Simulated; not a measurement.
# What other settings do to the phonons of (BP)3(GaN)1 [001] superlattice, started as zinc blende

Aim: a phonon run on (BP)3(GaN)1 [001] superlattice, started as zinc blende at the usual settings, then tests of other inputs against it.

Method: DFT LDA, scalar-relativistic, plane waves, PAW.

The structure was built from a prototype and need not be the compound's stable phase.

### Step 1. The structure

The structure is orthorhombic, space group Pmm2 (No. 25). The conventional cell has a = 3.132 Å, b = 3.195 Å, c = 9.106 Å, α = 90.00°, β = 90.00°, γ = 90.00°. B has 2 N at 1.76 Å and 2 P at 1.95 Å nearest. Nearest to B lie 4 P at 1.93 to 1.95 Å. Nearest to B lie 4 P at 1.93 to 1.94 Å. Ga has 2 N at 1.94 Å and 2 P at 2.26 Å nearest. N has 2 B at 1.76 Å and 2 Ga at 1.94 Å nearest. Nearest to P lie 4 B at 1.93 to 1.95 Å. Farther neighbours and most contacts between anions are not listed.

### Step 2. Zone-centre response

The cell comes from relaxations at this level that are not shown. The zone centre is the only wavevector solved here; it holds the modes that light can see, as far as symmetry allows. No field response is asked, since the mesh shows no gap.

input.yaml

```yaml
crystal:
  lattice:
    - [2.2590400244, 2.2590400244, 0.0]
    - [-2.2145071592, 2.2145071592, 0.0]
    - [0.0, 0.0, 9.1062624344]
  atoms:
    - { symbol: B, position: [0.0, 0.0, -0.0051625517] }
    - { symbol: B, position: [0.5, 0.5, 0.2403853969] }
    - { symbol: B, position: [0.0, 0.0, 0.4878969646] }
    - { symbol: Ga, position: [0.5, 0.5, 0.7853403341] }
    - { symbol: "N", position: [0.0, 0.5, 0.9059349428] }
    - { symbol: P, position: [0.5, 0.0, 0.1167798499] }
    - { symbol: P, position: [0.0, 0.5, 0.3624645512] }
    - { symbol: P, position: [0.5, 0.0, 0.6063605122] }
kpoints:
  mp_grid: { grid: [12, 12, 4] }
hamiltonian:
  xc: lda
scf:
  occupations: { method: methfessel_paxton, width: 0.2 }
output:
  eigenvalues: true
phonons:
  method: dfpt
```

Run with:

```bash
> dft run input.yaml --threads 8 --pin off --max-ram 14336MiB --backend cpu --events-out ev --progress --plain --runs-dir out
```

Numbers of over 12 decimals in the logs are rounded to 6 here.

The log of the run:

```text
zone centre: on kpoints.mp_grid the ground state, and the responses unless they are solved on pairs of k-points, stand on 222 of the mesh's 576 k-points, reduced under 2 symmetry operations, with k and −k counted as one. Each operation leaves every solved displacement unchanged or reverses it
Engine: dft, x86_64-unknown-linux-gnu
Pseudopotentials: kind: paw
Pseudopotential: B, paw, valence charge 3, recommended cutoff 420 eV (normal), B.paw
Pseudopotential: Ga, paw, valence charge 13, recommended cutoff 420 eV (normal), Ga.paw
Pseudopotential: N, paw, valence charge 5, recommended cutoff 420 eV (normal), N.paw
Pseudopotential: P, paw, valence charge 5, recommended cutoff 420 eV (normal), P.paw
Functional definition: SPW92
  exchange = slater_x
  correlation = pw_c
Crystal: 8 atoms, lattice volume = 91.111 Å³
Basis set: ecut = 420 eV, 1799 PW (Γ), exchange–correlation on 48×48×128 points (8 copies of the dense FFT grid, shifted against one another)
Bands: 29, of which v1, the nominal top of the filled ones, is band 21 counted from 1 (20 counted from 0)
Symmetry: 4 space group operations
k-points: 222 of 576 (irreducible under 2 space group operations, time reversal used)
Non-local potential: B, projectors of the file, l = 0: 2, l = 1: 2, l = 2: 1
Non-local potential: Ga, projectors of the file, l = 0: 2, l = 1: 2, l = 2: 3, l = 3: 1
Non-local potential: N, projectors of the file, l = 0: 2, l = 1: 2, l = 2: 1
Non-local potential: P, projectors of the file, l = 0: 2, l = 1: 2, l = 2: 2
PAW form: soft (Blöchl's): semilocal exchange-correlation on the pseudo side does not see the compensation charge
PAW frozen core: B, regenerated for the run's functional, and the local potential with it (the file was generated under x = pbe(κ = 0.804, μ = 0.219515), c = pbe(β = 0.066725))
PAW frozen core: Ga, regenerated for the run's functional, and the local potential with it (the file was generated under x = pbe(κ = 0.804, μ = 0.219515), c = pbe(β = 0.066725))
PAW frozen core: N, regenerated for the run's functional, and the local potential with it (the file was generated under x = pbe(κ = 0.804, μ = 0.219515), c = pbe(β = 0.066725))
PAW frozen core: P, regenerated for the run's functional, and the local potential with it (the file was generated under x = pbe(κ = 0.804, μ = 0.219515), c = pbe(β = 0.066725))
PAW one-centre angular grid: B, 110 points (default); XC on 64 Gauss nodes
PAW one-centre angular grid: Ga, 590 points (default); XC on 64 Gauss nodes
PAW one-centre angular grid: N, 110 points (default); XC on 64 Gauss nodes
PAW one-centre angular grid: P, 110 points (default); XC on 64 Gauss nodes
Initial density: superposition of atomic densities (neutral atoms: chi_scale 0, normalization atom), corrected by the library's trained network
Initial wavefunctions: pseudopotential atomic-orbital guess
Functional: x = slater, c = lda
SCF iter   1: F=—  HF=-6710.280907 eV  |F-HF|=—  |Δ(HF+E_count)|=         —  Δρ=8.87e-3  dr2=8.80e-2  ethr=1.77e-3  ⟨swp⟩=6.5  Hψ=33026  notcnv=0
preconditioner: auto → Kerker (q_TF=auto, 2.398 Å⁻¹)  [metal: Δε(μ)=0.005 eV  Ē_g=12.934 eV  σ=0.200 eV  W_gap=0.02  n_scr=18 (ndim 8)  ℏωp=25.2 eV  f_vac=0.000  D(μ)=0.86/eV (n_scr^D=2)]
SCF iter   2: F=—  HF=-6710.265268 eV  |F-HF|=—  |Δ(HF+E_count)|=   1.56e-2  S|Δr|=    0.00e0  Δρ=3.82e-3  dr2=1.67e-2  ethr=2.10e-4  ⟨swp⟩=1.1  Hψ=8316  notcnv=0
SCF iter   3: F=—  HF=-6710.261886 eV  |F-HF|=—  |Δ(HF+E_count)|=   3.38e-3  S|Δr|=    0.00e0  Δρ=1.35e-3  dr2=2.77e-3  ethr=3.98e-5  ⟨swp⟩=2.2  Hψ=8448  notcnv=0
SCF iter   4: F=—  HF=-6710.261315 eV  |F-HF|=—  |Δ(HF+E_count)|=   5.71e-4  S|Δr|=    0.00e0  Δρ=3.52e-4  dr2=3.10e-4  ethr=6.60e-6  ⟨swp⟩=2.4  Hψ=10364  notcnv=0
SCF iter   5: F=—  HF=-6710.261276 eV  |F-HF|=—  |Δ(HF+E_count)|=   3.90e-5  S|Δr|=    0.00e0  Δρ=1.58e-4  dr2=9.16e-5  ethr=7.37e-7  ⟨swp⟩=2.9  Hψ=11459  notcnv=0
SCF iter   6: F=—  HF=-6710.261262 eV  |F-HF|=—  |Δ(HF+E_count)|=   1.39e-5  S|Δr|=    0.00e0  Δρ=8.22e-5  dr2=2.78e-5  ethr=2.18e-7  ⟨swp⟩=2.0  Hψ=7939  notcnv=0
SCF iter   7: F=—  HF=-6710.261256 eV  |F-HF|=—  |Δ(HF+E_count)|=   5.77e-6  S|Δr|=    0.00e0  Δρ=4.63e-5  dr2=5.47e-6  ethr=6.62e-8  ⟨swp⟩=2.3  Hψ=9906  notcnv=0
SCF iter   8: F=—  HF=-6710.261255 eV  |F-HF|=—  |Δ(HF+E_count)|=   1.54e-6  S|Δr|=    0.00e0  Δρ=1.36e-5  dr2=5.70e-7  ethr=1.30e-8  ⟨swp⟩=2.0  Hψ=10076  notcnv=0
SCF iter   9: F=—  HF=-6710.261254 eV  |F-HF|=—  |Δ(HF+E_count)|=   3.96e-7  S|Δr|=    0.00e0  Δρ=3.32e-6  dr2=1.44e-8  ethr=1.36e-9  ⟨swp⟩=2.0  Hψ=7225  notcnv=0
SCF iter  10: F=—  HF=-6710.261254 eV  |F-HF|=—  |Δ(HF+E_count)|=   1.44e-9  S|Δr|=    0.00e0  Δρ=9.26e-7  dr2=1.07e-9  ethr=3.42e-11  ⟨swp⟩=2.1  Hψ=10362  notcnv=0
SCF iter  11: F=—  HF=-6710.261254 eV  |F-HF|=—  |Δ(HF+E_count)|=  7.00e-11  S|Δr|=    0.00e0  Δρ=2.12e-7  dr2=1.24e-10  ethr=2.55e-12  ⟨swp⟩=2.3  Hψ=10397  notcnv=0
SCF iter  12: F=—  HF=-6710.261254 eV  |F-HF|=—  |Δ(HF+E_count)|=  1.36e-11  S|Δr|=    0.00e0  Δρ=8.87e-8  dr2=2.37e-11  ethr=1.00e-12  ⟨swp⟩=1.2  Hψ=6046  notcnv=0
SCF iter  13: F=-6710.261254 eV  HF=-6710.261254 eV  |F-HF|=1.82e-12  |Δ(HF+E_count)|=  3.64e-12  S|Δr|=    0.00e0  Δρ=3.88e-8  dr2=2.71e-12  ethr=1.00e-12  ⟨swp⟩=11.9  Hψ=34228  notcnv=0
SCF 1 converged in 13 iterations: F = -6710.261254 eV  dr2 = 2.71e-12
  greatest PAW one-centre occupation: 0.995 electrons in one spin orbital (limit 2), on the Ga atom at site 3 (counted from 0), in its partial waves of l = 2
DFPT response loops at Γ: preconditioner auto → Kerker (q_TF=auto, 2.398 Å⁻¹) (partly filled bands, converged f_vac=0.000); β = 1.00, the filter's whole step (`scf.mixing.beta` (0.50) is not read by the response loops under this deck's `scf.mixing.preconditioner`; to damp them name `kerker` or `kerker_dos`, under which they read `scf.mixing.beta`, and type it under 1.00, their step now; both keys bind the ground state too); Broyden in place of MSR1
SCF converged after 13 iterations
Stability not checked: this state was not tested for a lower state beside it, because cold or Methfessel-Paxton smearing, or corrected tetrahedra, fill the levels in a way that the test cannot read (fill_not_monotonic; see scf.lower_state_search)
Free energy (F): -6710.261254 eV
Harris-Foulkes:  -6710.261254 eV  (|F-HF|=1.82e-12)
Internal energy: -6710.258067 eV  (E = F + TS)
E sigma→0 (E₀):  -6710.260457 eV
Entropy (-TS):   -0.003188 eV (-0.398 meV/atom)
Fermi energy:    11.010142 eV
--- Per-component energies (eV) ---
  E_band       = 45.354963
  E_kinetic    = 615.190281
  E_local      = -3021.143847  (includes V_loc(G=0)·N_el)
  E_nonlocal   = 616.861336
  E_hartree    = 1371.026789
  E_xc         = -412.631129
  E_vxc        = -437.737043  (∫ρ·V_xc dr)
  E_paw        = -3869.933422  (= ΣΔE_a)
  E_vpaw       = -469.869338  (= ΣTr[D̂ρ^β])
  E_aug_tail   = -0.000020  (compensation charges beyond the density's cutoff)
  E_ewald      = -2011.926138
  E_core_change = 2.298081  (= ΣΔE_core)
  E_smearing   = -0.003188  (= −TS)
  E_closure    = 0.000000  (closes the sum)
  Σ components = -6710.261254   (vs F -6710.261254, Δ=0.00e0)
--- Band table (eV; the first three rows and the last of 222) ---
  k-point 0: bands = [... 17 lower, 8.0052, 9.1625, 9.6859, 10.4717, 11.1890, 11.5530, 11.6762, 12.5334, ... 4 higher]
  k-point 1: bands = [... 17 lower, 8.0945, 8.8074, 9.4964, 10.5370, 11.0265, 11.5055, 11.7528, 12.5599, ... 4 higher]
  k-point 2: bands = [... 17 lower, 8.1106, 8.1854, 9.2801, 10.5878, 10.8733, 11.4559, 11.8425, 12.6185, ... 4 higher]
  k-point 221: bands = [... 17 lower, 4.9224, 4.9767, 5.1778, 5.3945, 12.1235, 12.2549, 12.3920, 12.8209, ... 4 higher]
--- Phonons (Γ-DFPT): 16 representative perturbations + reference, on 222 of 576 k-points (Σ response iterations 52) ---
  k mesh reduced under 2 symmetry operations, with k and −k counted as one. Each operation leaves every solved displacement unchanged or reverses it
  ASR residual: 7.302e-5 → 0.000e0 eV/Å²; symmetrization residual: 8.494e-7 eV/Å²
  ASR residual per site (eV/Å²): 1.78e-5 8.44e-6 1.75e-5 1.31e-5 7.30e-5 2.45e-5 1.20e-5 1.43e-5
  Γ frequencies (cm⁻¹): -207.01 0.00 0.00 0.00 133.67 158.88 229.39 238.47 261.42 288.25 345.72 352.52 370.19 489.04 590.98 597.73 733.58 741.60 789.73 792.82 797.78 807.16 820.54 831.25
  non-analytic LO–TO correction: not included (Born effective charges unavailable; polar crystals: no LO–TO splitting at Γ)
```

Elapsed: 2.1 min, on 8 threads of Intel Xeon Platinum 8259CL at 2.50GHz (Skylake/Cascade Lake), shared host; peak memory 2.4 GiB; 14 min of CPU time.

The column dr2 measures how far the density is from self-consistency, as an energy; F and HF (Harris–Foulkes) agree once it is small.

This step gave:

```
volume per atom                                         : 11.39 Å³
gap on the k-mesh                                       : 0 eV
sum-rule residual before enforcement                    : 7.30e-5 eV/Å²
point group                                             : mm2
highest optical mode at the zone centre (no LO-TO term) : 831.2 cm⁻¹
lowest optical zone-centre mode                         : -207.0 cm⁻¹
```

Patterns of degenerate modes are one choice out of their space. Modes at Γ, with each element's share of the kinetic energy (negative means imaginary):

```csv
mode,frequency (cm⁻¹),symmetry,B %,Ga %,N %,P %
1,-207.0,B1,63,1,36,0
2,0.0,acoustic,16,33,7,44
3,0.0,acoustic,16,33,7,44
4,0.0,acoustic,16,33,7,44
5,133.7,B1,11,40,7,42
6,158.9,B2,12,48,4,36
7,229.4,B2,20,7,0,73
8,238.5,B1,22,1,15,61
9,261.4,A1,10,54,0,36
10,288.2,B2,20,3,0,77
11,345.7,B1,27,6,19,48
12,352.5,A1,20,0,7,73
13,370.2,B1,11,20,15,54
14,489.0,A1,5,9,6,80
15,591.0,A1,10,3,58,29
16,597.7,B2,5,9,79,7
17,733.6,B1,76,0,0,24
18,741.6,B2,78,0,1,21
19,789.7,A1,85,0,1,14
20,792.8,B2,76,0,2,21
21,797.8,B1,75,0,0,25
22,807.2,A1,75,0,20,5
23,820.5,A1,81,0,1,18
24,831.2,B2,73,0,7,19
```

Displacements in mode 1 (-207.0 cm⁻¹), the largest set to 1:
```
B1  -1.00  1.00  0.00
B2  -0.06  0.06  0.00
B3   0.04 -0.04  0.00
Ga4  0.04 -0.04  0.00
N5   0.67 -0.67  0.00
P6  -0.05  0.05  0.00
P7   0.00  0.00  0.00
P8   0.01 -0.01  0.00
```

Displacements in mode 10 (288.2 cm⁻¹), the largest set to 1:
```
B1  -0.70 -0.70  0.00
B2   0.83  0.83  0.00
B3  -0.37 -0.37  0.00
Ga4  0.16  0.16  0.00
N5  -0.07 -0.07  0.00
P6  -0.69 -0.69  0.00
P7   1.00  1.00  0.00
P8  -0.56 -0.56  0.00
```

Before it was imposed, the acoustic sum rule was missed by 7.3e-5 eV/Å². Small misses are needed for a sound result but don't prove that mesh and cutoff are converged. The lowest optical mode is imaginary, 207.0i cm⁻¹, so the energy falls along it.

### Step 3. Test: Fermi-Dirac smearing 1 eV

The change under test: Fermi-Dirac smearing 1 eV. Smearing changes how the states near the Fermi level or the gap screen a displacement. Against the base run the input also has a 2×2×1 q mesh and a cap on SCF iterations.

input.yaml, the sections that differ from step 2:

```yaml
scf:
  occupations: { method: fermi_dirac, width: 1.0 }
  max_iter: 70
phonons:
  method: dfpt
  qmesh: [2, 2, 1]
  temperatures: { t_max: 1000, t_step: 50 }
  qpath:
    path:
      - [[0.0, 0.0, 0.0], [0.0, 0.5, 0.0], [0.5, 0.5, 0.0], [0.5, 0.0, 0.0], [0.0, 0.0, 0.0], [0.0, 0.0, -0.5], [0.0, 0.5, -0.5], [0.5, 0.5, -0.5], [0.5, 0.0, -0.5], [0.0, 0.0, -0.5]]
      - [[0.0, 0.5, 0.0], [0.0, 0.5, -0.5]]
      - [[0.5, 0.0, 0.0], [0.5, 0.0, -0.5]]
      - [[0.5, 0.5, 0.0], [0.5, 0.5, -0.5]]
    npoints: 10
# crystal, kpoints, hamiltonian, output: as in step 2
```

The log of the run:

```text
band count auto-derived: 40 (N_el = 42.0; filled up to band 21; 29 by the electrons, moments and atoms)
Engine: dft, x86_64-unknown-linux-gnu
Pseudopotentials: kind: paw
Pseudopotential: B, paw, valence charge 3, recommended cutoff 420 eV (normal), B.paw
Pseudopotential: Ga, paw, valence charge 13, recommended cutoff 420 eV (normal), Ga.paw
Pseudopotential: N, paw, valence charge 5, recommended cutoff 420 eV (normal), N.paw
Pseudopotential: P, paw, valence charge 5, recommended cutoff 420 eV (normal), P.paw
Functional definition: SPW92
  exchange = slater_x
  correlation = pw_c
Crystal: 8 atoms, lattice volume = 91.111 Å³
Basis set: ecut = 420 eV, 1799 PW (Γ), exchange–correlation on 48×48×128 points (8 copies of the dense FFT grid, shifted against one another)
Bands: 40, of which v1, the nominal top of the filled ones, is band 21 counted from 1 (20 counted from 0)
Symmetry: 4 space group operations
k-points: 147 of 576 (time reversal used)
Non-local potential: B, projectors of the file, l = 0: 2, l = 1: 2, l = 2: 1
Non-local potential: Ga, projectors of the file, l = 0: 2, l = 1: 2, l = 2: 3, l = 3: 1
Non-local potential: N, projectors of the file, l = 0: 2, l = 1: 2, l = 2: 1
Non-local potential: P, projectors of the file, l = 0: 2, l = 1: 2, l = 2: 2
PAW form: soft (Blöchl's): semilocal exchange-correlation on the pseudo side does not see the compensation charge
PAW frozen core: B, regenerated for the run's functional, and the local potential with it (the file was generated under x = pbe(κ = 0.804, μ = 0.219515), c = pbe(β = 0.066725))
PAW frozen core: Ga, regenerated for the run's functional, and the local potential with it (the file was generated under x = pbe(κ = 0.804, μ = 0.219515), c = pbe(β = 0.066725))
PAW frozen core: N, regenerated for the run's functional, and the local potential with it (the file was generated under x = pbe(κ = 0.804, μ = 0.219515), c = pbe(β = 0.066725))
PAW frozen core: P, regenerated for the run's functional, and the local potential with it (the file was generated under x = pbe(κ = 0.804, μ = 0.219515), c = pbe(β = 0.066725))
PAW one-centre angular grid: B, 110 points (default); XC on 64 Gauss nodes
PAW one-centre angular grid: Ga, 590 points (default); XC on 64 Gauss nodes
PAW one-centre angular grid: N, 110 points (default); XC on 64 Gauss nodes
PAW one-centre angular grid: P, 110 points (default); XC on 64 Gauss nodes
Initial density: superposition of atomic densities (neutral atoms: chi_scale 0, normalization atom), corrected by the library's trained network
Initial wavefunctions: pseudopotential atomic-orbital guess
Functional: x = slater, c = lda
SCF iter   1: F=—  HF=-6712.229670 eV  |F-HF|=—  |Δ(HF+E_count)|=         —  Δρ=1.23e-2  dr2=1.48e-1  ethr=1.77e-3  ⟨swp⟩=7.8  Hψ=30426  notcnv=0
preconditioner: auto → Kerker (q_TF=auto, 2.398 Å⁻¹)  [metal: Δε(μ)=0.056 eV  Ē_g=15.981 eV  σ=1.000 eV  W_gap=0.01  n_scr=18 (ndim 8)  ℏωp=25.2 eV  f_vac=0.000  D(μ)=1.41/eV (n_scr^D=4)]
SCF iter   2: F=—  HF=-6712.205685 eV  |F-HF|=—  |Δ(HF+E_count)|=   2.40e-2  Δρ=6.99e-3  dr2=5.74e-2  ethr=3.54e-4  ⟨swp⟩=1.0  Hψ=7056  notcnv=0
SCF iter   3: F=—  HF=-6712.191528 eV  |F-HF|=—  |Δ(HF+E_count)|=   1.42e-2  Δρ=1.22e-3  dr2=2.14e-3  ethr=1.37e-4  ⟨swp⟩=2.2  Hψ=8455  notcnv=0
SCF iter   4: F=—  HF=-6712.191100 eV  |F-HF|=—  |Δ(HF+E_count)|=   4.29e-4  Δρ=7.46e-4  dr2=5.64e-4  ethr=5.10e-6  ⟨swp⟩=2.3  Hψ=10257  notcnv=0
SCF iter   5: F=—  HF=-6712.190866 eV  |F-HF|=—  |Δ(HF+E_count)|=   2.33e-4  Δρ=2.38e-4  dr2=8.79e-5  ethr=1.34e-6  ⟨swp⟩=2.5  Hψ=10486  notcnv=0
SCF iter   6: F=—  HF=-6712.190850 eV  |F-HF|=—  |Δ(HF+E_count)|=   1.66e-5  Δρ=8.57e-5  dr2=1.65e-5  ethr=2.09e-7  ⟨swp⟩=2.0  Hψ=7744  notcnv=0
SCF iter   7: F=—  HF=-6712.190847 eV  |F-HF|=—  |Δ(HF+E_count)|=   2.88e-6  Δρ=1.87e-5  dr2=1.85e-6  ethr=3.94e-8  ⟨swp⟩=1.4  Hψ=6262  notcnv=0
SCF iter   8: F=—  HF=-6712.190847 eV  |F-HF|=—  |Δ(HF+E_count)|=   4.84e-8  Δρ=4.85e-6  dr2=9.42e-8  ethr=4.40e-9  ⟨swp⟩=2.1  Hψ=7506  notcnv=0
SCF iter   9: F=—  HF=-6712.190847 eV  |F-HF|=—  |Δ(HF+E_count)|=   6.57e-9  Δρ=1.60e-6  dr2=6.09e-9  ethr=2.24e-10  ⟨swp⟩=2.6  Hψ=10597  notcnv=0
SCF iter  10: F=—  HF=-6712.190847 eV  |F-HF|=—  |Δ(HF+E_count)|=   1.56e-9  Δρ=3.40e-7  dr2=3.39e-10  ethr=1.45e-11  ⟨swp⟩=2.4  Hψ=8080  notcnv=0
SCF iter  11: F=—  HF=-6712.190847 eV  |F-HF|=—  |Δ(HF+E_count)|=   4.75e-9  Δρ=1.31e-7  dr2=2.77e-11  ethr=1.00e-12  ⟨swp⟩=2.4  Hψ=9872  notcnv=0
SCF iter  12: F=-6712.190847 eV  HF=-6712.190847 eV  |F-HF|=3.64e-12  |Δ(HF+E_count)|=   3.33e-8  Δρ=2.97e-8  dr2=9.06e-13  ethr=1.00e-12  ⟨swp⟩=5.9  Hψ=28662  notcnv=0
SCF 1 converged in 12 iterations: F = -6712.190847 eV  dr2 = 9.06e-13
[...]
phonons: the bands overlap, so this run is a metal and interpolates without the dipole-dipole term. If the crystal is really an insulator or semiconductor, its LO-TO splitting is missing
NSCF: frozen V_eff on 147 k-points
NSCF: frozen V_eff on 222 k-points
DFPT response loops at q = (0, 0, 0) (fractional): preconditioner auto → Kerker (q_TF=auto, 2.398 Å⁻¹) (partly filled bands, converged f_vac=0.000); β = 1.00, the filter's whole step (`scf.mixing.beta` (0.50) is not read by the response loops under this deck's `scf.mixing.preconditioner`; to damp them name `kerker` or `kerker_dos`, under which they read `scf.mixing.beta`, and type it under 1.00, their step now; both keys bind the ground state too); Broyden in place of MSR1
NSCF: frozen V_eff on 444 k-points
DFPT response loops at q = (0, -0.5, 0) (fractional): mixed as the last ones told, above
NSCF: frozen V_eff on 444 k-points
DFPT response loops at q = (-0.5, 0, 0) (fractional): mixed as the last ones told, above
NSCF: frozen V_eff on 444 k-points
DFPT response loops at q = (-0.5, -0.5, 0) (fractional): mixed as the last ones told, above
```

The job ended after 9.1 min (8 threads; peak memory 2.5 GiB).

The run was cut off at the time limit after its SCF cycle had converged; no result of it is taken.

The program's message: “Warning: RAYON_”

The fault put into the input: a smearing of electronvolts.

(Continued in part 2 of 2.)

[Logs are printed without paths, hosts, clocks, repeated set-up lines and the standing remarks that a program may print on its own settings, such as how far it seeks lower states.]

[Hosts, paths, dates, database ids (printed as entryN), source tags and the programs' standing remarks are cut or masked in the printed files.]
